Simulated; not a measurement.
# KLiF2 (invented, alpha-NaFeO2 type): band edges against volume, part 4 of 5

How does the volume move the gap of KLiF2 (invented, alpha-NaFeO2 type)? The cell was relaxed beforehand at this level; its volume lies 13.8 % under that of the starting entry.

DFT LDA, scalar-relativistic, plane waves, PAW.

So far, gap on the ground-state mesh (eV): step 2 (tighter thresholds) 6.79; step 4 (another volume, V/V0 1.06) 6.54; step 6 (curvature at the band edges, V/V0 1.06) 6.54; step 9 (effective masses, V/V0 1.03) 6.66; step 12 (effective masses, V/V0 0.97) 6.92.

### Step 13. Another volume, V/V0 0.94

The next volume of the series.

The cell differs from the one that the last finished run ended in (a 5.757 → 5.674 Å, b 5.757 → 5.674 Å, c 5.757 → 5.674 Å, α 31.5 → 31.7°, β 31.5 → 31.7°, γ 31.5 → 31.7°).

input.yaml

```yaml
crystal:
  lattice:
    - [1.5500229172, 0.8949061485, 5.3841091725]
    - [-1.5500229172, 0.8949061485, 5.3841091725]
    - [0.0, -1.789812297, 5.3841091725]
  atoms:
    - { symbol: Li, position: [1.0, 0.0, 0.0] }
    - { symbol: K, position: [0.5, 0.5, 0.5] }
    - { symbol: F, position: [0.2693214086, 0.2693214086, 0.2693214086] }
    - { symbol: F, position: [0.7306785914, 0.7306785914, 0.7306785914] }
kpoints:
  mp_grid: { grid: [9, 9, 9] }
hamiltonian:
  xc: lda
scf:
  occupations: { method: gaussian, width: 0.02 }
output:
  forces: true
  stress: true
  eigenvalues: true
relax:
  adjacent_minimum: "off"
  f_tol: 0.001
  max_steps: 60
  cell: { stress_tol: 0.02, fix: [volume] }
```

On the command line:

```bash
> dft run input.yaml --threads 4 --pin off --max-ram 8192MiB --backend cpu --events-out ev --progress --plain --runs-dir out
```

Numbers of over 12 decimals in the logs are rounded to 6 here.

Output:

```text
[...]
Crystal: 4 atoms, lattice volume = 44.811 Å³
Basis set: ecut = 420 eV, 863 PW (Γ), FFT grids on a1−a3, a2−a3, a3
Bands: 17, of which v1, the nominal top of the filled ones, is band 13 counted from 1 (12 counted from 0)
Symmetry: 12 space group operations
[...]
k-points: 85 of 729
[...]
--- Relaxed structure (4 steps of the walk, 4 accepted, 2 SCFs on fresh bases) ---
[...]
cell:  # Å, volume = 44.8106 Å³
    - [1.542159, 0.890366, 5.439161]
    - [-1.542159, 0.890366, 5.439161]
    - [0, -1.780732, 5.439161]
  atoms:
    - { symbol: Li, position: [1.0, 0.0, 5.551115123125783e-17] }
    - { symbol: K, position: [0.500000, 0.500000, 0.500000] }
    - { symbol: F, position: [0.270240, 0.270240, 0.270240] }
    - { symbol: F, position: [0.729760, 0.729760, 0.729760] }
[key lines of the parts left out:]
SCF converged after 5 iterations
Free energy (F): -3290.869954 eV
Fermi energy:    6.457341 eV
P = ⅓ Tr σ = 3.7551 GPa (37.551 kbar)
```

Run time: 4 s. Hardware: 4 threads of Intel Xeon Platinum 8488C (Sapphire Rapids), shared host; peak memory 0.44 GiB; 14 s of CPU time.

Relaxation path:

| step | energy less that of the first step (eV) | largest force component (eV/Å) | pressure (GPa) | volume (Å³) |
| --- | --- | --- | --- | --- |
| 1 | 0.0000 | 0.1690 | 4.31 | 44.81 |
| 2 | -0.0042 | 0.0296 | 3.87 | 44.81 |
| 3 | -0.0044 | 0.0004 | 3.77 | 44.81 |
| 4* | -0.0044 | 0.0003 | 3.78 | 44.81 |
| 5 | -0.0044 | 0.0002 | 3.75 | 44.81 |
| 6* | -0.0045 | 0.0002 | 3.76 | 44.81 |

Relaxation steps marked * repeat the geometry before them on a plane-wave basis chosen anew for their cell, so energy and pressure can jump there.

The run keeps the 12 symmetry operations that it works with, so distortions that break them were not tested.

| conventional cell, symmetrised | before | after | change |
| --- | --- | --- | --- |
| a (Å) | 3.100 | 3.084 | -0.5 % |
| b (Å) | 3.100 | 3.084 | -0.5 % |
| c (Å) | 16.152 | 16.317 | +1.0 % |
| volume (Å³/atom) | 11.20 | 11.20 | -0.0 % |

The atoms that moved most (Å, as changes of fractional coordinates times the final cell):

| atom | dx | dy | dz | length |
| --- | --- | --- | --- | --- |
| F4 | 0.000 | 0.000 | -0.015 | 0.015 |
| F3 | 0.000 | 0.000 | 0.015 | 0.015 |

The relaxed structure:

```cif
data_structure
_symmetry_space_group_name_H-M 'P 1'
_symmetry_Int_Tables_number 1
_cell_length_a 5.7232
_cell_length_b 5.7232
_cell_length_c 5.7232
_cell_angle_alpha 31.264
_cell_angle_beta 31.264
_cell_angle_gamma 31.264
_cell_volume 44.81
loop_
_atom_site_label
_atom_site_type_symbol
_atom_site_fract_x
_atom_site_fract_y
_atom_site_fract_z
_atom_site_occupancy
Li1 Li 0.00000 0.00000 0.00000 1
K2 K 0.50000 0.50000 0.50000 1
F3 F 0.27024 0.27024 0.27024 1
F4 F 0.72976 0.72976 0.72976 1
```

The relaxation ends with a largest force component of 1.8e-4 eV/Å.

### Step 14. Band mesh and path, V/V0 0.94

input.yaml

```yaml
crystal:
  lattice:
    - [1.5421587681, 0.8903657799, 5.4391610868]
    - [-1.5421587681, 0.8903657799, 5.4391610868]
    - [0.0, -1.7807315598, 5.4391610868]
  atoms:
    - { symbol: Li, position: [1.0, 0.0, 0.0] }
    - { symbol: K, position: [0.5, 0.5, 0.5] }
    - { symbol: F, position: [0.2702401629, 0.2702401629, 0.2702401629] }
    - { symbol: F, position: [0.7297598371, 0.7297598371, 0.7297598371] }
kpoints:
  mp_grid: { grid: [9, 9, 9] }
  band_path:
    path:
      - [[0.0, 0.0, 0.0], [0.5, 0.5, 0.5], [0.81546921, 0.18453079, 0.5]]
      - [[0.5, -0.18453079, 0.18453079], [0.5, 0.0, 0.0], [0.0, 0.0, 0.0], [0.3422654, -0.3422654, 0.0]]
      - [[0.6577346, 0.0, 0.3422654], [0.5, 0.0, 0.5], [0.0, 0.0, 0.0]]
    npoints: 8
hamiltonian:
  xc: lda
scf:
  occupations: { method: gaussian, width: 0.01 }
  n_extra_bands: 10
output:
  eigenvalues: true
  boltztrap: { nscf_kmesh: [18, 18, 18] }
checkpoint:
  read: start.run
  write: ck
  compress: false
  write_wavefunctions: false
  write_every: 100000
```

Output:

```text
[...]
Crystal: 4 atoms, lattice volume = 44.811 Å³
Basis set: ecut = 420 eV, 865 PW (Γ), FFT grids on a1−a3, a2−a3, a3
Bands: 23, of which v1, the nominal top of the filled ones, is band 13 counted from 1 (12 counted from 0)
Symmetry: 12 space group operations
[...]
k-points: 85 of 729
[...]
--- Band table (eV; the first three rows and the last of 85) ---
  k-point 0: bands = [... 9 lower, 2.3290, 2.7053, 2.7053, 2.9316, 9.9831, 12.2078, 13.4471, 14.2057, ... 6 higher]
  k-point 1: bands = [... 9 lower, 2.2559, 2.5158, 2.7083, 2.8453, 10.4363, 12.4666, 13.0565, 14.4245, ... 6 higher]
  k-point 2: bands = [... 9 lower, 2.0831, 2.0947, 2.6813, 2.7045, 11.3042, 12.3753, 13.3928, 14.7190, ... 6 higher]
  k-point 84: bands = [... 9 lower, 2.3992, 2.5390, 2.5625, 2.6010, 10.8493, 12.5508, 13.0229, 13.8806, ... 6 higher]
[key lines of the parts left out:]
SCF converged after 7 iterations
Free energy (F): -3290.869954 eV
Fermi energy:    6.457341 eV
```

The job ended after 3.6 s (4 threads; peak memory 0.56 GiB).

### Step 15. Curvature at the band edges, V/V0 0.94

input.yaml, the sections that differ from step 14:

```yaml
kpoints:
  mp_grid: { grid: [9, 9, 9] }
output:
  eigenvalues: true
  eigenstates:
    kpoints:
      - [0.0, 0.0, 0.0]
      - [0.001963538, -0.001963538, 0.0]
      - [0.001133649, 0.001133649, -0.002267298]
      - [0.006925355, 0.006925355, 0.006925355]
      - [0.002190042, -0.00058682, -0.001603222]
      - [0.00058682, -0.002190042, 0.001603222]
      - [0.006285396, 0.003508535, 0.004896965]
      - [-0.003508535, -0.006285396, -0.004896965]
      [... 204 more points cut here ...]
# crystal, hamiltonian, scf, checkpoint: as in step 14
```

Output:

```text
[...]
Crystal: 4 atoms, lattice volume = 44.811 Å³
Basis set: ecut = 420 eV, 865 PW (Γ), FFT grids on a1−a3, a2−a3, a3
Bands: 23, of which v1, the nominal top of the filled ones, is band 13 counted from 1 (12 counted from 0)
Symmetry: 12 space group operations
[...]
k-points: 85 of 729
[...]
--- Band table (eV; the first three rows and the last of 85) ---
  k-point 0: bands = [... 9 lower, 2.3290, 2.7053, 2.7053, 2.9316, 9.9831, 12.2078, 13.4471, 14.2057, ... 6 higher]
  k-point 1: bands = [... 9 lower, 2.2559, 2.5158, 2.7083, 2.8453, 10.4363, 12.4666, 13.0565, 14.4245, ... 6 higher]
  k-point 2: bands = [... 9 lower, 2.0831, 2.0947, 2.6813, 2.7045, 11.3042, 12.3753, 13.3928, 14.7190, ... 6 higher]
  k-point 84: bands = [... 9 lower, 2.3992, 2.5390, 2.5625, 2.6010, 10.8493, 12.5508, 13.0229, 13.8806, ... 6 higher]
[key lines of the parts left out:]
SCF converged after 7 iterations
Free energy (F): -3290.869954 eV
Fermi energy:    6.457341 eV
```

Run time: 1.9 s. Hardware: 4 threads; peak memory 0.41 GiB; 6.6 s of CPU time.

At V/V0 = 0.94 the gap is 7.05 eV, from Γ to Γ, against 6.92 eV (Γ to Γ) at 0.97.

### Step 16. Another volume, V/V0 0.9

The next volume of the series.

The cell differs from the one that the last finished run ended in (a 5.723 → 5.592 Å, b 5.723 → 5.592 Å, c 5.723 → 5.592 Å, α 31.3 → 31.7°, β 31.3 → 31.7°, γ 31.3 → 31.7°).

input.yaml

```yaml
crystal:
  lattice:
    - [1.5277173279, 0.8820280105, 5.3066292033]
    - [-1.5277173279, 0.8820280105, 5.3066292033]
    - [0.0, -1.764056021, 5.3066292033]
  atoms:
    - { symbol: Li, position: [1.0, 0.0, 0.0] }
    - { symbol: K, position: [0.5, 0.5, 0.5] }
    - { symbol: F, position: [0.2693214086, 0.2693214086, 0.2693214086] }
    - { symbol: F, position: [0.7306785914, 0.7306785914, 0.7306785914] }
kpoints:
  mp_grid: { grid: [9, 9, 9] }
hamiltonian:
  xc: lda
scf:
  occupations: { method: gaussian, width: 0.02 }
output:
  forces: true
  stress: true
  eigenvalues: true
relax:
  adjacent_minimum: "off"
  f_tol: 0.001
  max_steps: 60
  cell: { stress_tol: 0.02, fix: [volume] }
```

Output:

```text
[...]
Crystal: 4 atoms, lattice volume = 42.904 Å³
Basis set: ecut = 420 eV, 833 PW (Γ), FFT grids on a1−a3, a2−a3, a3
Bands: 17, of which v1, the nominal top of the filled ones, is band 13 counted from 1 (12 counted from 0)
Symmetry: 12 space group operations
[...]
k-points: 85 of 729
[...]
cell:  # Å, volume = 42.9038 Å³
    - [1.513757, 0.873968, 5.404960]
    - [-1.513757, 0.873968, 5.404960]
    - [6.2741174477122865e-18, -1.747936, 5.404960]
  atoms:
    - { symbol: Li, position: [1.0, 5.551115123125783e-17, 1.1102230246251565e-16] }
    - { symbol: K, position: [0.5, 0.5, 0.5] }
    - { symbol: F, position: [0.270811, 0.270811, 0.270811] }
    - { symbol: F, position: [0.729189, 0.729189, 0.729189] }
[key lines of the parts left out:]
SCF converged after 5 iterations
Free energy (F): -3290.806467 eV
Fermi energy:    7.019018 eV
P = ⅓ Tr σ = 7.0316 GPa (70.316 kbar)
```

Wall time 6.7 s (4 threads); peak memory 0.44 GiB.

The relaxation ends with a largest force component of 2.9e-5 eV/Å.

### Step 17. Band mesh and path, V/V0 0.9

input.yaml

```yaml
crystal:
  lattice:
    - [1.5137569156, 0.8739679627, 5.4049598395]
    - [-1.5137569156, 0.8739679627, 5.4049598395]
    - [0.0, -1.7479359254, 5.4049598395]
  atoms:
    - { symbol: Li, position: [1.0, 0.0, 0.0] }
    - { symbol: K, position: [0.5, 0.5, 0.5] }
    - { symbol: F, position: [0.2708113143, 0.2708113143, 0.2708113143] }
    - { symbol: F, position: [0.7291886857, 0.7291886857, 0.7291886857] }
kpoints:
  mp_grid: { grid: [9, 9, 9] }
  band_path:
    path:
      - [[0.0, 0.0, 0.0], [0.5, 0.5, 0.5], [0.81590263, 0.18409737, 0.5]]
      - [[0.5, -0.18409737, 0.18409737], [0.5, 0.0, 0.0], [0.0, 0.0, 0.0], [0.34204868, -0.34204868, 0.0]]
      - [[0.65795132, 0.0, 0.34204868], [0.5, 0.0, 0.5], [0.0, 0.0, 0.0]]
    npoints: 8
hamiltonian:
  xc: lda
scf:
  occupations: { method: gaussian, width: 0.01 }
  n_extra_bands: 10
output:
  eigenvalues: true
  boltztrap: { nscf_kmesh: [18, 18, 18] }
checkpoint:
  read: start.run
  write: ck
  compress: false
  write_wavefunctions: false
  write_every: 100000
```

Output:

```text
[...]
Crystal: 4 atoms, lattice volume = 42.904 Å³
Basis set: ecut = 420 eV, 829 PW (Γ), FFT grids on a1−a3, a2−a3, a3
Bands: 23, of which v1, the nominal top of the filled ones, is band 13 counted from 1 (12 counted from 0)
Symmetry: 12 space group operations
[...]
k-points: 85 of 729
[...]
--- Band table (eV; the first three rows and the last of 85) ---
  k-point 0: bands = [... 9 lower, 2.7720, 3.1657, 3.1657, 3.4088, 10.6293, 12.7859, 14.1579, 14.6859, ... 6 higher]
  k-point 1: bands = [... 9 lower, 2.6915, 2.9634, 3.1695, 3.3143, 11.0990, 13.0661, 13.6396, 15.0158, ... 6 higher]
  k-point 2: bands = [... 9 lower, 2.5030, 2.5127, 3.1340, 3.1648, 11.8624, 13.0606, 13.9978, 15.3206, ... 6 higher]
  k-point 84: bands = [... 9 lower, 2.8382, 2.9950, 3.0199, 3.0577, 11.4170, 13.1542, 13.7662, 14.4509, ... 6 higher]
[key lines of the parts left out:]
SCF converged after 7 iterations
Free energy (F): -3290.806467 eV
Fermi energy:    7.019018 eV
```

Run time: 3.5 s. Hardware: 4 threads; peak memory 0.55 GiB; 13 s of CPU time.

The electronic bands at the labelled points (eV, zero at the Fermi level of the run; v1 is the highest filled band, c1 the lowest empty one):

| point | v4 | v3 | v2 | v1 | c1 | c2 | c3 |
| --- | --- | --- | --- | --- | --- | --- | --- |
| Γ | -4.25 | -3.85 | -3.85 | -3.61 | 3.61 | 5.77 | 7.14 |
| halfway | -4.19 | -3.91 | -3.91 | -3.90 | 3.83 | 5.72 | 7.06 |
| T | -4.09 | -4.09 | -4.01 | -4.01 | 4.03 | 5.75 | 6.90 |
| halfway | -4.65 | -4.25 | -3.90 | -3.76 | 5.70 | 5.71 | 7.42 |
| H2 | -5.23 | -4.99 | -4.01 | -3.92 | 6.21 | 6.65 | 8.57 |
| jump to H0 | -5.23 | -4.99 | -4.01 | -3.92 | 6.21 | 6.65 | 8.57 |
| halfway | -4.95 | -4.55 | -4.31 | -3.87 | 4.91 | 7.64 | 8.00 |
| L | -4.86 | -4.77 | -3.89 | -3.79 | 3.86 | 6.88 | 8.92 |
| halfway | -4.57 | -4.56 | -3.92 | -3.86 | 4.80 | 6.21 | 7.24 |
| Γ | -4.25 | -3.85 | -3.85 | -3.61 | 3.61 | 5.77 | 7.14 |
| halfway | -4.80 | -4.34 | -4.19 | -4.06 | 5.47 | 5.98 | 7.33 |
| S0 | -5.35 | -4.91 | -4.10 | -3.89 | 6.32 | 6.56 | 8.57 |
| jump to S2 | -5.35 | -4.91 | -4.10 | -3.89 | 6.32 | 6.56 | 8.57 |
| halfway | -5.08 | -4.73 | -4.20 | -3.84 | 4.62 | 7.92 | 8.09 |
| F | -4.59 | -4.50 | -4.17 | -4.17 | 3.79 | 7.87 | 8.33 |
| halfway | -4.50 | -4.38 | -4.05 | -3.93 | 4.83 | 6.26 | 7.23 |
| Γ | -4.25 | -3.85 | -3.85 | -3.61 | 3.61 | 5.77 | 7.14 |

The electronic bands as a text plot (rows in eV, shown from -5.6 to 6.3 only; labels by their first letter):

```
    6.1 |     ++++ ++  +++        ++++  +++ +   +++        +++++
    5.6 |+++++    +++++               ++   +++++   +            +
    5.1 |        +        +                +
    4.6 |      ++          +     +++     ++         +     ++++
    4.1 |   +++             +++++   +                ++ ++    +
    3.6 |+++                         ++++              +       ++
    3.1 |
    2.6 |
    2.1 |
    1.6 |
    1.1 |
    0.6 |
    0.1 |
   -0.4 |
   -0.9 |
   -1.4 |
   -1.9 |
   -2.4 |
   -2.9 |
   -3.4 |*                            **                        *
   -3.9 |************************************  ********  ********
   -4.4 |************    ***     ****************   *************
   -4.9 |      ********************        ************    ***
   -5.4 |         ***************              ************
         Γ   T        H|H    L         Γ         S|S   F        Γ
```

The path shows a direct gap of 7.22 eV (valence top at Γ, conduction bottom at Γ).

### Step 18. Curvature at the band edges, V/V0 0.9

input.yaml, the sections that differ from step 17:

```yaml
kpoints:
  mp_grid: { grid: [9, 9, 9] }
output:
  eigenvalues: true
  eigenstates:
    kpoints:
      - [0.0, 0.0, 0.0]
      - [0.001927375, -0.001927375, 0.0]
      - [0.001112771, 0.001112771, -0.002225541]
      - [0.006881809, 0.006881809, 0.006881809]
      - [0.002149708, -0.000576012, -0.001573695]
      - [0.000576012, -0.002149708, 0.001573695]
      - [0.006229034, 0.003503313, 0.004866174]
      - [-0.003503313, -0.006229034, -0.004866174]
      [... 204 more points cut here ...]
# crystal, hamiltonian, scf, checkpoint: as in step 17
```

Output:

```text
[...]
Crystal: 4 atoms, lattice volume = 42.904 Å³
Basis set: ecut = 420 eV, 829 PW (Γ), FFT grids on a1−a3, a2−a3, a3
Bands: 23, of which v1, the nominal top of the filled ones, is band 13 counted from 1 (12 counted from 0)
Symmetry: 12 space group operations
[...]
k-points: 85 of 729
[...]
--- Band table (eV; the first three rows and the last of 85) ---
  k-point 0: bands = [... 9 lower, 2.7720, 3.1657, 3.1657, 3.4088, 10.6293, 12.7859, 14.1579, 14.6859, ... 6 higher]
  k-point 1: bands = [... 9 lower, 2.6915, 2.9634, 3.1695, 3.3143, 11.0990, 13.0661, 13.6396, 15.0158, ... 6 higher]
  k-point 2: bands = [... 9 lower, 2.5030, 2.5127, 3.1340, 3.1648, 11.8624, 13.0606, 13.9978, 15.3206, ... 6 higher]
  k-point 84: bands = [... 9 lower, 2.8382, 2.9950, 3.0199, 3.0577, 11.4170, 13.1542, 13.7662, 14.4509, ... 6 higher]
[key lines of the parts left out:]
SCF converged after 7 iterations
Free energy (F): -3290.806467 eV
Fermi energy:    7.019018 eV
```

Run time: 1.9 s. Hardware: 4 threads; peak memory 0.42 GiB.

At V/V0 = 0.9 the gap is 7.22 eV, from Γ to Γ, against 7.05 eV (Γ to Γ) at 0.94.

### Step 19. Another volume, V/V0 0.85

The next volume of the series.

The cell differs from the one that the last finished run ended in (a 5.681 → 5.487 Å, b 5.681 → 5.487 Å, c 5.681 → 5.487 Å, α 30.9 → 31.7°, β 30.9 → 31.7°, γ 30.9 → 31.7°).

input.yaml

```yaml
crystal:
  lattice:
    - [1.4988855633, 0.8653819835, 5.2064801239]
    - [-1.4988855633, 0.8653819835, 5.2064801239]
    - [0.0, -1.7307639669, 5.2064801239]
  atoms:
    - { symbol: Li, position: [1.0, 0.0, 0.0] }
    - { symbol: K, position: [0.5, 0.5, 0.5] }
    - { symbol: F, position: [0.2693214086, 0.2693214086, 0.2693214086] }
    - { symbol: F, position: [0.7306785914, 0.7306785914, 0.7306785914] }
kpoints:
  mp_grid: { grid: [9, 9, 9] }
hamiltonian:
  xc: lda
scf:
  occupations: { method: gaussian, width: 0.02 }
output:
  forces: true
  stress: true
  eigenvalues: true
relax:
  adjacent_minimum: "off"
  f_tol: 0.001
  max_steps: 60
  cell: { stress_tol: 0.02, fix: [volume] }
```

Output:

```text
[...]
Crystal: 4 atoms, lattice volume = 40.520 Å³
Basis set: ecut = 420 eV, 779 PW (Γ), FFT grids on a1−a3, a2−a3, a3
Bands: 17, of which v1, the nominal top of the filled ones, is band 13 counted from 1 (12 counted from 0)
Symmetry: 12 space group operations
[...]
k-points: 85 of 729
[...]
--- Relaxed structure (7 steps of the walk, 7 accepted, 3 SCFs on fresh bases) ---
[...]
cell:  # Å, volume = 40.5202 Å³
    - [1.476745, 0.852599, 5.363773]
    - [-1.476745, 0.852599, 5.363773]
    - [0, -1.705198, 5.363773]
  atoms:
    - { symbol: Li, position: [1.0, 5.551115123125783e-17, -5.551115123125783e-17] }
    - { symbol: K, position: [0.5, 0.5, 0.5] }
    - { symbol: F, position: [0.271481, 0.271481, 0.271481] }
    - { symbol: F, position: [0.728519, 0.728519, 0.728519] }
[key lines of the parts left out:]
SCF converged after 5 iterations
Free energy (F): -3290.664490 eV
Fermi energy:    7.716800 eV
P = ⅓ Tr σ = 12.3038 GPa (123.038 kbar)
```

Wall time 6.5 s (4 threads); peak memory 0.43 GiB; 22 s of CPU time.

The relaxation ends with a largest force component of 1.3e-5 eV/Å.

(Continued in part 5 of 5.)

[Launcher and loader lines and one remark on files are left out of these logs.]

[Logs are printed without paths, hosts, clocks, repeated set-up lines and the standing remarks that a program may print on its own settings, such as how far it seeks lower states.]

[Hosts, paths, dates, database ids (printed as entryN), source tags and the programs' standing remarks are cut or masked in the printed files.]
